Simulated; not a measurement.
# NaCl (model cell, started as zinc blende): heat capacity C_V against temperature, fitted and tested on a withheld row

System: NaCl (model cell, started as zinc blende), 1 Na and 1 Cl in the cell, space group F-43m. Cell as run: a = 4.423, b = 4.423, c = 4.423 Å, angles 60.0, 60.0, 60.0°, 2 atoms. From the study “Lattice dynamics of NaCl (model cell, started as zinc blende)”.

Method: DFT PBE, scalar-relativistic, plane waves, PAW; PAW set soft_1. Settings shared by all rows: cutoff 420 eV, 8×8×8 k-mesh, 4×4×4 q-mesh, fixed occupations, PAW set soft 1. The program's warnings: phonon interpolation lacks quadrupole term. Without the field, the optical modes at Γ form one degenerate level at 185 cm⁻¹. With the macroscopic field of the longitudinal modes the top of the zone-centre spectrum lies at 250 cm⁻¹, against 185 cm⁻¹ without it. The starting cell was built on a prototype and not taken from a measurement, so the phase need not exist. These are harmonic frequencies at zero temperature: anharmonic shifts, linewidths and thermal expansion are left out.

Harmonic thermodynamic functions per atom, from the density of states. Interpolated from a 4×4×4 q mesh.

Computed values, one withheld:

```csv
temperature (K),heat capacity C_V (J/mol-atom/K)
0,0.00
50,9.60
100,17.81
200,22.71
300,?
400,24.35
500,24.56
600,24.68
700,24.74
800,24.79
900,24.82
1000,24.84
```

What heat capacity C_V should the row at temperature = 300 K hold? Fit a suitable law to the other rows.

**Law.** At high temperature the harmonic heat capacity approaches 3R as C_V = 3R (1 − Θ²/20T² + b/T⁴), a parabola in 1/T², with Θ the second-moment Debye temperature. Only rows above 0.85 × 3R are used. In symbols, C_V = c0 + c1 w + c2 w², w = 10⁴/T², with heat capacity C_V in J/mol-atom/K.

**Fit.** Least squares on 8 rows gives c0 = 24.9369, c1 = -9.5187 and c2 = 2.4436.

```csv
temperature (K),w,computed,fit,computed − fit
200,0.25,22.71,22.710,0.000
400,0.0625,24.35,24.352,-0.002
500,0.04,24.56,24.560,0.000
600,0.027778,24.68,24.674,0.006
700,0.020408,24.74,24.744,-0.004
800,0.015625,24.79,24.789,0.001
900,0.012346,24.82,24.820,0.000
1000,0.01,24.84,24.842,-0.002
```

The intercept, 24.94, stands against 3R = 24.94 J/(mol K). From the linear term, Θ = √(−20 × 10⁴ c1 / c0) = 276 K.

**Prediction.** At temperature = 300 K, w = 0.11111, so the law predicts 23.909 J/mol-atom/K. The computed value is 23.90 J/mol-atom/K, 0.009 below the prediction (under 0.1 % of it). The row lies between fitted rows, so this is an interpolation. The miss is 3.7 times the rms residual of the fit, 0.003.

Run time: 46 s on 4 threads of Intel Xeon Platinum 8488C (Sapphire Rapids), shared host (DFPT phonons, PBE, NaCl, 2 atoms, k-mesh 8×8×8, cutoff 420 eV, q-mesh 4×4×4).

[Logs are printed without paths, hosts, clocks, repeated set-up lines and the standing remarks that a program may print on its own settings, such as how far it seeks lower states.]

[Hosts, paths, dates, database ids (printed as entryN), source tags and the programs' standing remarks are cut or masked in the printed files.]
